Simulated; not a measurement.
## Simulated STM of Cr(100)-(2x1) missing row

What would an STM show on Cr(100)-(2x1) missing row at several biases?

Program: an electronic-structure code. Level of theory: plane-wave DFT, PBE-D3(BJ), built-in PAW, in the first sound run; inputs show where later runs differ. Results are calculated unless marked as measured.

### Step 1. Set-up

The cell holds 9 atoms: 9 Cr. Its edges and angles: a = 5.760 Å, b = 2.880 Å, c = 22.760 Å, α = 90.0°, β = 90.0°, γ = 90.0°. Vacuum lies along c.

Coordinates:

```cif
data_structure
_symmetry_space_group_name_H-M 'P 1'
_symmetry_Int_Tables_number 1
_cell_length_a 5.7600
_cell_length_b 2.8800
_cell_length_c 22.7600
_cell_angle_alpha 90.000
_cell_angle_beta 90.000
_cell_angle_gamma 90.000
_cell_volume 377.56
loop_
_atom_site_label
_atom_site_type_symbol
_atom_site_fract_x
_atom_site_fract_y
_atom_site_fract_z
_atom_site_occupancy
Cr1 Cr 0.00000 0.00000 0.37346 1
Cr2 Cr 0.50000 0.00000 0.37346 1
Cr3 Cr 0.25000 0.50000 0.43673 1
Cr4 Cr 0.75000 0.50000 0.43673 1
Cr5 Cr 0.00000 0.00000 0.50000 1
Cr6 Cr 0.50000 0.00000 0.50000 1
Cr7 Cr 0.25000 0.50000 0.56327 1
Cr8 Cr 0.75000 0.50000 0.56327 1
Cr9 Cr 0.00000 0.00000 0.62654 1
```

### Step 2. Relaxation

The structure is relaxed first, because levels and dipoles at a surface follow the positions of the outer atoms.

Input file input.yaml:

```yaml
crystal:
  lattice:
    - [5.76, 0.0, 0.0]
    - [0.0, 2.88, 0.0]
    - [0.0, 0.0, 22.76]
  atoms:
    - { symbol: Cr, position: [0.0, 0.0, 0.3734622144], spin: 2.0 }
    - { symbol: Cr, position: [0.5, 0.0, 0.3734622144], spin: 2.0 }
    - { symbol: Cr, position: [0.25, 0.5, 0.4367311072], spin: -2.0 }
    - { symbol: Cr, position: [0.75, 0.5, 0.4367311072], spin: -2.0 }
    - { symbol: Cr, position: [0.0, 0.0, 0.5], spin: 2.0 }
    - { symbol: Cr, position: [0.5, 0.0, 0.5], spin: 2.0 }
    - { symbol: Cr, position: [0.25, 0.5, 0.5632688928], spin: -2.0 }
    - { symbol: Cr, position: [0.75, 0.5, 0.5632688928], spin: -2.0 }
    - { symbol: Cr, position: [0.0, 0.0, 0.6265377856], spin: 2.0 }
magnetization:
  spin_polarized: true
kpoints:
  mp_grid: { grid: [5, 10, 1] }
hamiltonian:
  xc: pbe
  dispersion: d3bj
scf:
  occupations: { method: fermi_dirac, width: 0.1 }
  convergence: { dr2_threshold: 1.0e-08 }
efield:
  axis: 3
  dipole_correction: true
  ramp_position: 0.97
  ramp_width: 0.06
relax:
  f_tol: 0.015
  max_steps: 90
  constraints: [{ sites: [0, 1, 2, 3] }]
output:
  write_potential: true
  write_density: true
  volumetric_format: npy
```

Command:

```console
$ dft run input.yaml --threads 4 --pin off --max-ram 6144MiB --backend cpu --events-out ev --progress --plain --runs-dir out
```

Numbers of over 12 decimals in the logs are rounded to 6 here.

The log of the run:

```text
Engine: dft, aarch64-unknown-linux-gnu
Pseudopotentials: kind: paw
Pseudopotential: Cr, paw, valence charge 14, recommended cutoff 420 eV (normal), Cr.paw
Functional definition: PBE
  parameter kappa = 0.804
  parameter beta = 0.066725
  exchange = pbe_x(kappa = kappa, mu = beta*pi^2/3)
  correlation = pbe_c(beta = beta)
Crystal: 9 atoms, lattice volume = 377.561 Å³
Basis set: ecut = 420 eV, 7387 PW (Γ), exchange–correlation on 80×40×320 points (8 copies of the dense FFT grid, shifted against one another)
Bands: 87, of which v1, the nominal top of the filled ones, is band 63 counted from 1 (62 counted from 0)
Symmetry: 4 space group operations
k-points: 18 of 50
Non-local potential: Cr, projectors of the file, l = 0: 3, l = 1: 2, l = 2: 3, l = 3: 1
PAW form: soft (Blöchl's): semilocal exchange-correlation on the pseudo side does not see the compensation charge
PAW one-centre angular grid: Cr, 590 points (default); XC on 64 Gauss nodes
Initial density: superposition of atomic densities (neutral atoms: chi_scale 0, normalization atom)
Starting moments: Σ|m| = 18 μB on 9 of 9 sites
Initial wavefunctions: pseudopotential atomic-orbital guess
Functional: x = pbe(κ = 0.804, μ = 0.219515), c = pbe(β = 0.066725)
SCF iter   1: F=—  HF=-30412.166374 eV  |F-HF|=—  |Δ(HF+E_count)|=         —  Δρ=5.58e-2 (↑5.43e-2 ↓5.58e-2)  dr2=5.84e1  dr2_m=6.96e-1  M=2.205 μB ∫|m|=14.374 μB  β_m=1.00  ethr=3.10e-3  p=0.000 e·Å  D=1.11e-6 V/Å  ΔV_dip=-0.00 eV  dr2_dipole=7.86e-3  V_vac-E_F(+/−)=6.17/6.17 eV  ⟨swp⟩=10.1  Hψ=15181  notcnv=0
Mixer restart at iter 1: flushing history
efield: sawtooth ramp at fractional position 0.9700 (set: `efield.ramp_position`, or a place that a band, a saddle search or an elastic batch's reference lends), width 0.0600; the density the first Hamiltonian is built on has a dipole p = 0.000 e·Å; the dipole correction subtracts the counter field D = 1.11e-6 V/Å, which shifts the + side's vacuum level by -0.00 eV against the − side's; the planar-averaged density in the ramp window peaks in size at 6.2e-6 e/Å³
preconditioner: auto → LDOS  [metal: Δε(μ)=0.004 eV  Ē_g=4.624 eV  σ=0.100 eV  W_gap=0.01  n_scr=66 (ndim 8)  ℏωp=14.0 eV  f_vac=0.608  D(μ)=6.70/eV (n_scr^D=34)]
spin=Collinear: LDOS preconditioning applied to the charge; magnetization (m = ρ↑ − ρ↓) channel mixes plain (no charge-response kernel on spin).
SCF iter   2: F=—  HF=-30396.582651 eV  |F-HF|=—  |Δ(HF+E_count)|=    1.56e1  Δρ=2.13e-2 (↑1.76e-2 ↓2.13e-2)  dr2=8.08e0  dr2_m=3.20e-1  M=2.461 μB ∫|m|=15.693 μB  β_m=0.35  ethr=3.10e-3  p=0.001 e·Å  D=3.74e-4 V/Å  ΔV_dip=-0.01 eV  dr2_dipole=9.38e-3  V_vac-E_F(+/−)=5.03/5.04 eV  ⟨swp⟩=3.1  Hψ=8270  notcnv=0  defer=16
density mixer auto → msr1: a metal under ldos (density of states about μ 2.35 of a free-electron gas's, 66 screened modes)
SCF iter   3: F=—  HF=-30395.156940 eV  |F-HF|=—  |Δ(HF+E_count)|=    1.43e0  Δρ=1.41e-2 (↑1.31e-2 ↓1.41e-2)  dr2=6.25e-1  dr2_m=4.59e-1  M=2.688 μB ∫|m|=16.272 μB  β_m=0.61  ethr=3.10e-3  p=0.019 e·Å  D=9.27e-3 V/Å  ΔV_dip=-0.21 eV  dr2_dipole=6.08e-3  V_vac-E_F(+/−)=4.13/4.34 eV  ⟨swp⟩=2.3  Hψ=5424  notcnv=0
SCF iter   4: F=—  HF=-30395.413898 eV  |F-HF|=—  |Δ(HF+E_count)|=   2.57e-1  Δρ=6.77e-3 (↑6.77e-3 ↓6.47e-3)  dr2=5.14e-2  dr2_m=1.42e-1  M=3.121 μB ∫|m|=16.937 μB  β_m=0.80  ethr=4.96e-4  p=0.035 e·Å  D=1.68e-2 V/Å  ΔV_dip=-0.38 eV  dr2_dipole=1.32e-2  V_vac-E_F(+/−)=3.58/3.97 eV  ⟨swp⟩=3.2  Hψ=5393  notcnv=0
SCF iter   5: F=—  HF=-30396.241341 eV  |F-HF|=—  |Δ(HF+E_count)|=         —  Δρ=2.35e-2 (↑2.35e-2 ↓2.06e-2)  dr2=1.70e-1  dr2_m=1.64e0  M=4.243 μB ∫|m|=20.530 μB  β_m=1.00  ethr=4.08e-5  p=0.022 e·Å  D=1.06e-2 V/Å  ΔV_dip=-0.24 eV  dr2_dipole=1.10e-4  V_vac-E_F(+/−)=3.57/3.81 eV  ⟨swp⟩=2.9  Hψ=6711  notcnv=0  defer=2  κ⁻¹=8.0e-4(r=3)
SCF iter   6: F=—  HF=-30395.949583 eV  |F-HF|=—  |Δ(HF+E_count)|=   2.92e-1  Δρ=8.29e-3 (↑8.29e-3 ↓7.42e-3)  dr2=4.64e-1  dr2_m=1.07e-1  M=4.361 μB ∫|m|=21.409 μB  β_m=0.80  ethr=3.97e-5  p=0.002 e·Å  D=1.04e-3 V/Å  ΔV_dip=-0.02 eV  dr2_dipole=2.25e-2  V_vac-E_F(+/−)=3.78/3.80 eV  ⟨swp⟩=3.2  Hψ=7755  notcnv=0  defer=4
SCF iter   7: F=—  HF=-30395.849781 eV  |F-HF|=—  |Δ(HF+E_count)|=   9.98e-2  Δρ=2.93e-3 (↑2.93e-3 ↓1.75e-3)  dr2=5.97e-2  dr2_m=1.17e-2  M=4.254 μB ∫|m|=20.884 μB  β_m=0.69  ethr=3.97e-5  p=0.010 e·Å  D=4.96e-3 V/Å  ΔV_dip=-0.11 eV  dr2_dipole=5.18e-3  V_vac-E_F(+/−)=3.76/3.87 eV  ⟨swp⟩=2.6  Hψ=6958  notcnv=0  defer=7
SCF iter   8: F=—  HF=-30395.839320 eV  |F-HF|=—  |Δ(HF+E_count)|=   1.05e-2  Δρ=1.14e-3 (↑1.14e-3 ↓9.06e-4)  dr2=1.06e-2  dr2_m=2.11e-3  M=4.259 μB ∫|m|=20.838 μB  β_m=0.62  ethr=3.97e-5  p=0.007 e·Å  D=3.33e-3 V/Å  ΔV_dip=-0.08 eV  dr2_dipole=1.59e-3  V_vac-E_F(+/−)=3.74/3.81 eV  ⟨swp⟩=2.1  Hψ=6112  notcnv=0  defer=8
SCF iter   9: F=—  HF=-30395.837556 eV  |F-HF|=—  |Δ(HF+E_count)|=   1.76e-3  Δρ=5.25e-4 (↑5.25e-4 ↓4.50e-4)  dr2=1.79e-3  dr2_m=6.22e-4  M=4.278 μB ∫|m|=20.879 μB  β_m=0.64  ethr=8.40e-6  p=0.004 e·Å  D=1.87e-3 V/Å  ΔV_dip=-0.04 eV  dr2_dipole=7.01e-4  V_vac-E_F(+/−)=3.74/3.78 eV  ⟨swp⟩=2.4  Hψ=4704  notcnv=0  defer=6
SCF iter  10: F=—  HF=-30395.837574 eV  |F-HF|=—  |Δ(HF+E_count)|=   1.82e-5  Δρ=1.43e-4 (↑1.43e-4 ↓1.36e-4)  dr2=4.21e-4  dr2_m=3.97e-5  M=4.290 μB ∫|m|=20.924 μB  β_m=0.71  ethr=1.42e-6  p=0.001 e·Å  D=4.03e-4 V/Å  ΔV_dip=-0.01 eV  dr2_dipole=1.31e-4  V_vac-E_F(+/−)=3.75/3.76 eV  ⟨swp⟩=2.3  Hψ=4349  notcnv=0  defer=7
SCF iter  11: F=—  HF=-30395.837730 eV  |F-HF|=—  |Δ(HF+E_count)|=   1.56e-4  Δρ=1.69e-4 (↑1.69e-4 ↓1.20e-4)  dr2=1.38e-4  dr2_m=4.67e-5  M=4.296 μB ∫|m|=20.944 μB  β_m=0.64  ethr=3.34e-7  p=-0.002 e·Å  D=-1.19e-3 V/Å  ΔV_dip=0.03 eV  dr2_dipole=1.77e-5  V_vac-E_F(+/−)=3.76/3.73 eV  ⟨swp⟩=3.1  Hψ=5707  notcnv=0  defer=7
SCF iter  12: F=—  HF=-30395.837733 eV  |F-HF|=—  |Δ(HF+E_count)|=   2.94e-6  Δρ=9.34e-5 (↑9.34e-5 ↓9.10e-5)  dr2=2.26e-5  dr2_m=2.58e-5  M=4.298 μB ∫|m|=20.950 μB  β_m=0.64  ethr=1.09e-7  p=-0.004 e·Å  D=-1.83e-3 V/Å  ΔV_dip=0.04 eV  dr2_dipole=6.07e-6  V_vac-E_F(+/−)=3.76/3.72 eV  ⟨swp⟩=2.3  Hψ=4785  notcnv=0  defer=7
SCF iter  13: F=—  HF=-30395.837741 eV  |F-HF|=—  |Δ(HF+E_count)|=   7.69e-6  Δρ=3.43e-5 (↑3.43e-5 ↓2.74e-5)  dr2=4.93e-6  dr2_m=2.40e-6  M=4.300 μB ∫|m|=20.959 μB  β_m=0.62  ethr=1.80e-8  p=-0.005 e·Å  D=-2.40e-3 V/Å  ΔV_dip=0.05 eV  dr2_dipole=9.51e-8  V_vac-E_F(+/−)=3.77/3.72 eV  ⟨swp⟩=2.7  Hψ=5164  notcnv=0  defer=7
[...]
preconditioner: auto → LDOS  [metal: Δε(μ)=0.002 eV  Ē_g=3.872 eV  σ=0.100 eV  W_gap=0.00  n_scr=28 (ndim 8)  ℏωp=14.0 eV  f_vac=0.622  D(μ)=6.88/eV (n_scr^D=34)]
spin=Collinear: LDOS preconditioning applied to the charge; magnetization (m = ρ↑ − ρ↓) channel mixes plain (no charge-response kernel on spin).
SCF iter   2: F=—  HF=-30395.894859 eV  |F-HF|=—  |Δ(HF+E_count)|=   1.95e-4  Δρ=1.38e-4 (↑1.38e-4 ↓1.09e-4)  dr2=1.10e-4  dr2_m=1.77e-5  M=4.143 μB ∫|m|=20.001 μB  β_m=0.37  ethr=1.77e-7  p=-0.004 e·Å  D=-2.10e-3 V/Å  ΔV_dip=0.05 eV  dr2_dipole=8.57e-6  V_vac-E_F(+/−)=3.76/3.71 eV  ⟨swp⟩=2.0  Hψ=4807  notcnv=0  defer=7
density mixer auto → msr1: a metal under ldos (density of states about μ 2.07 of a free-electron gas's, 66 screened modes)
SCF iter   3: F=—  HF=-30395.894818 eV  |F-HF|=—  |Δ(HF+E_count)|=   4.15e-5  Δρ=8.12e-5 (↑6.17e-5 ↓8.12e-5)  dr2=3.23e-5  dr2_m=9.64e-6  M=4.142 μB ∫|m|=20.000 μB  β_m=0.59  ethr=8.77e-8  p=-0.004 e·Å  D=-2.10e-3 V/Å  ΔV_dip=0.05 eV  dr2_dipole=5.56e-6  V_vac-E_F(+/−)=3.76/3.71 eV  ⟨swp⟩=1.8  Hψ=3782  notcnv=0  defer=7
SCF iter   4: F=—  HF=-30395.894835 eV  |F-HF|=—  |Δ(HF+E_count)|=   1.70e-5  Δρ=2.08e-5 (↑1.60e-5 ↓2.08e-5)  dr2=3.03e-6  dr2_m=3.34e-7  M=4.143 μB ∫|m|=20.004 μB  β_m=0.59  ethr=2.56e-8  p=-0.004 e·Å  D=-2.08e-3 V/Å  ΔV_dip=0.05 eV  dr2_dipole=2.34e-7  V_vac-E_F(+/−)=3.76/3.71 eV  ⟨swp⟩=2.0  Hψ=5188  notcnv=0  defer=7
SCF iter   5: F=—  HF=-30395.894836 eV  |F-HF|=—  |Δ(HF+E_count)|=   1.39e-6  Δρ=1.65e-5 (↑1.65e-5 ↓1.64e-5)  dr2=6.26e-7  dr2_m=7.69e-7  M=4.143 μB ∫|m|=20.007 μB  β_m=0.60  ethr=2.41e-9  p=-0.004 e·Å  D=-2.09e-3 V/Å  ΔV_dip=0.05 eV  dr2_dipole=3.72e-10  V_vac-E_F(+/−)=3.76/3.71 eV  ⟨swp⟩=2.9  Hψ=5923  notcnv=0  defer=7
SCF iter   6: F=—  HF=-30395.894836 eV  |F-HF|=—  |Δ(HF+E_count)|=   4.39e-7  Δρ=6.34e-6 (↑6.09e-6 ↓6.34e-6)  dr2=7.64e-8  dr2_m=1.19e-7  M=4.143 μB ∫|m|=20.007 μB  β_m=0.74  ethr=4.96e-10  p=-0.004 e·Å  D=-2.10e-3 V/Å  ΔV_dip=0.05 eV  dr2_dipole=5.76e-11  V_vac-E_F(+/−)=3.76/3.71 eV  ⟨swp⟩=2.8  Hψ=5427  notcnv=0  defer=7
SCF iter   7: F=—  HF=-30395.894837 eV  |F-HF|=—  |Δ(HF+E_count)|=   1.43e-7  Δρ=3.08e-6 (↑3.08e-6 ↓2.25e-6)  dr2=3.68e-8  dr2_m=1.68e-8  M=4.143 μB ∫|m|=20.008 μB  β_m=0.66  ethr=6.07e-11  p=-0.004 e·Å  D=-2.12e-3 V/Å  ΔV_dip=0.05 eV  dr2_dipole=9.63e-11  V_vac-E_F(+/−)=3.76/3.71 eV  ⟨swp⟩=2.8  Hψ=5907  notcnv=0  defer=7
SCF iter   8: F=—  HF=-30395.894837 eV  |F-HF|=—  |Δ(HF+E_count)|=   4.02e-9  Δρ=8.61e-7 (↑8.61e-7 ↓7.92e-7)  dr2=2.09e-9  dr2_m=1.94e-9  M=4.143 μB ∫|m|=20.008 μB  β_m=0.81  ethr=2.92e-11  p=-0.004 e·Å  D=-2.12e-3 V/Å  ΔV_dip=0.05 eV  dr2_dipole=2.49e-11  V_vac-E_F(+/−)=3.76/3.71 eV  ⟨swp⟩=2.8  Hψ=6388  notcnv=0  defer=7
SCF iter   9: F=-30395.894837 eV  HF=-30395.894837 eV  |F-HF|=3.54e-9  |Δ(HF+E_count)|=   1.19e-9  Δρ=6.83e-7 (↑6.83e-7 ↓3.47e-7)  dr2=4.38e-9  dr2_m=2.46e-10  M=4.143 μB ∫|m|=20.008 μB  ethr=1.66e-12  p=-0.004 e·Å  D=-2.12e-3 V/Å  ΔV_dip=0.05 eV  dr2_dipole=8.00e-11  V_vac-E_F(+/−)=3.76/3.71 eV  ⟨swp⟩=5.2  Hψ=17204  notcnv=0
SCF 5 converged in 9 iterations: F = -30395.894837 eV  dr2 = 4.38e-9
relax step   5: F+E_penalty+E_count = -30395.89483655 eV  Δ(F+E_penalty+E_count) = -1.221e-4 eV  max|allowed force component| = 8.542e-3 eV/Å  Δτ_max = 0.0051 Å  (9 SCF iters, accepted)
NSCF: frozen V_eff on 18 k-points
the band table was solved once a step of the walk had ended and its energy, with any forces and stress, was formed, with the checks that follow a solve (13533 applications of the Hamiltonian). They found nothing against the state; the energy, forces and stress were not computed again (output.eigenvalues in the input reference)
WARN: The output density's exchange-correlation potential varies sharply where the density is thin. Do not read a vacuum level from v_tot or v_xc, or from such a field of the output density. On a cell that repeats whose density bears no net charge and no dipole along the vacuum's axis use v_es (v_loc + v_h of the components); under efield.dipole_correction with no amplitude use v_es + v_field, which holds any externa [...]
SCF converged after 9 iterations
Magnetization: 4.1427 μB (65.0714 up, 60.9286 down)
Absolute magnetization: 20.0078 μB (∫|ρ↑−ρ↓|, with the PAW one-centre terms)
Spin contamination: 5.1087 ħ² per cell (⟨S²⟩ above its minimum at these occupations)
Per-site moments (μB) at R_I (Å): [(2.651971, 1.028838), (2.670130, 1.028838), (-1.645934, 1.028838), (-1.645934, 1.028838), (1.327124, 1.021964), (1.501546, 1.021177), (-1.908486, 0.998226), (-1.908486, 0.998226), (2.393283, 0.998226)]
Free energy (F): -30395.894837 eV
Harris-Foulkes:  -30395.894837 eV  (|F-HF|=3.54e-9)
Internal energy: -30395.667088 eV  (E = F + TS)
E sigma→0 (E₀):  -30395.780962 eV
Entropy (-TS):   -0.227748 eV (-25.305 meV/atom)
Fermi energy:    2.776134 eV
Dipole field:    D = -0.002115 V/Å  (p = -0.004414 e·Å, saw-weighted, corrected)
Work function:   Φ+ = 3.7576 eV   Φ− = 3.7094 eV
Levels:          The Fermi level and band energies are counted from a zero that moves with the ramp; work functions are not
--- Per-component energies (eV) ---
  E_band       = -3352.011552
  E_kinetic    = 3081.378615
  E_local      = -178776.314059  (includes V_loc(G=0)·N_el)
  E_nonlocal   = 731.942831
  E_hartree    = 87693.046079
  E_xc         = -1249.490937
  E_vxc        = -1592.931239  (∫ρ·V_xc dr)
  E_paw        = -10772.750898  (= ΣΔE_a)
  E_vpaw       = -2182.090320  (= ΣTr[D̂ρ^β])
  E_aug_tail   = 0.003368  (compensation charges beyond the density's cutoff)
  E_efield     = 0.000005  (sawtooth field / dipole correction)
  E_vefield    = -0.088976  (∫n·V_field dr)
  E_ewald      = 68899.441021
  E_disp       = -2.923114  (pairwise vdW)
  E_smearing   = -0.227748  (= −TS)
  E_closure    = -0.000000  (closes the sum)
  Σ components = -30395.894837   (vs F -30395.894837, Δ=0.00e0)
--- Forces (eV/Å), atoms counted from 1 ---
  atom   1  Cr     0.00000000     0.00000000     0.55059883
  atom   2  Cr     0.00000000     0.00000000     0.46771908
  atom   3  Cr    -0.01503197     0.00000000    -0.51113330
  atom   4  Cr     0.01503197     0.00000000    -0.51113330
  atom   5  Cr    -0.00000000     0.00000000    -0.00200379
  atom   6  Cr     0.00000000     0.00000000     0.00854168
  atom   7  Cr     0.00363229     0.00000000    -0.00220568
  atom   8  Cr    -0.00363229     0.00000000    -0.00220568
  atom   9  Cr     0.00000000     0.00000000     0.00178638
  max |Σ_I F_I| component: 3.58e-5 eV/Å
--- Band table (eV; the first three rows and the last of 36) ---
  k-point 0 ↑: bands = [... 59 lower, 1.9506, 1.9533, 1.9895, 2.2827, 2.5320, 2.6213, 2.7160, 2.7354, ... 20 higher]
  k-point 1 ↑: bands = [... 59 lower, 2.0217, 2.1851, 2.1925, 2.2642, 2.3449, 2.5086, 2.7201, 2.7758, ... 20 higher]
  k-point 2 ↑: bands = [... 59 lower, 1.8042, 2.0978, 2.1728, 2.2586, 2.3627, 2.6240, 2.8264, 3.0571, ... 20 higher]
  k-point 17 ↓: bands = [... 59 lower, 2.6184, 2.8599, 3.2406, 3.3807, 3.8091, 3.8427, 3.8633, 3.9171, ... 20 higher]
--- Relaxed structure (5 steps of the walk, 5 accepted, 0 SCFs on fresh bases) ---
  F+E_penalty+E_count = -30395.89483655 eV   max|allowed force component| = 8.542e-3 eV/Å
  atoms:
    - { symbol: Cr, position: [0.0, 0.0, 0.373462] }
    - { symbol: Cr, position: [0.500000, 0.0, 0.373462] }
    - { symbol: Cr, position: [0.250000, 0.500000, 0.4367311072] }
    - { symbol: Cr, position: [0.75, 0.500000, 0.4367311072] }
    - { symbol: Cr, position: [2.503179719642954e-19, 0.0, 0.500380] }
    - { symbol: Cr, position: [0.500000, 0.0, 0.501233] }
    - { symbol: Cr, position: [0.248637, 0.500000, 0.562723] }
    - { symbol: Cr, position: [0.751363, 0.500000, 0.562723] }
    - { symbol: Cr, position: [-3.948789099740303e-18, 0.0, 0.620537] }
```

Elapsed: 3.9 min, on 4 threads of Arm Neoverse V1, shared host; peak memory 1.5 GiB.

Relaxation path:

```csv
step,energy less that of the first step (eV),largest force component (eV/Å)
1,0.0000,0.6788
2,-0.0431,0.2513
3,-0.0553,0.1123
4,-0.0570,0.0368
5,-0.0571,0.0085
```

The run keeps the 4 symmetry operations that it works with, so distortions that break them were not tested.

The atoms that moved most (Å):

```csv
atom,dx,dy,dz,length
Cr9,0.000,0.000,-0.137,0.137
Cr6,0.000,0.000,0.028,0.028
Cr8,0.008,0.000,-0.012,0.015
Cr7,-0.008,0.000,-0.012,0.015
Cr5,0.000,0.000,0.009,0.009
```

Final coordinates:

```cif
data_structure
_symmetry_space_group_name_H-M 'P 1'
_symmetry_Int_Tables_number 1
_cell_length_a 5.7600
_cell_length_b 2.8800
_cell_length_c 22.7600
_cell_angle_alpha 90.000
_cell_angle_beta 90.000
_cell_angle_gamma 90.000
_cell_volume 377.56
loop_
_atom_site_label
_atom_site_type_symbol
_atom_site_fract_x
_atom_site_fract_y
_atom_site_fract_z
_atom_site_occupancy
Cr1 Cr 0.00000 0.00000 0.37346 1
Cr2 Cr 0.50000 0.00000 0.37346 1
Cr3 Cr 0.25000 0.50000 0.43673 1
Cr4 Cr 0.75000 0.50000 0.43673 1
Cr5 Cr 0.00000 0.00000 0.50038 1
Cr6 Cr 0.50000 0.00000 0.50123 1
Cr7 Cr 0.24864 0.50000 0.56272 1
Cr8 Cr 0.75136 0.50000 0.56272 1
Cr9 Cr 0.00000 0.00000 0.62054 1
```

This step gave:

```
energy at zero smearing        : -30395.7810 eV
total moment                   : 4.143 μB
work function, upper face      : 3.758 eV
work function, lower face      : 3.709 eV
dipole along the normal        : -0.004414 e·Å
step between the vacuum levels : 0.04816 eV
```

Site moment by atom:

```csv
atom,site moment (μB)
Cr1,2.65
Cr2,2.67
Cr3,-1.65
Cr4,-1.65
Cr5,1.33
Cr6,1.50
Cr7,-1.91
Cr8,-1.91
Cr9,2.39
```

The relaxation took 5 steps and lowered the energy by 0.057 eV; the largest force on the free atoms ends at 0.0085 eV/Å.

The work function of the upper face is 3.76 eV.

(Part 1 of 4 ends here.)

[Logs are printed without paths, hosts, clocks, repeated set-up lines and the standing remarks that a program may print on its own settings, such as how far it seeks lower states.]

[Hosts, paths, dates, database ids (printed as entryN), source tags and the programs' standing remarks are cut or masked in the printed files.]
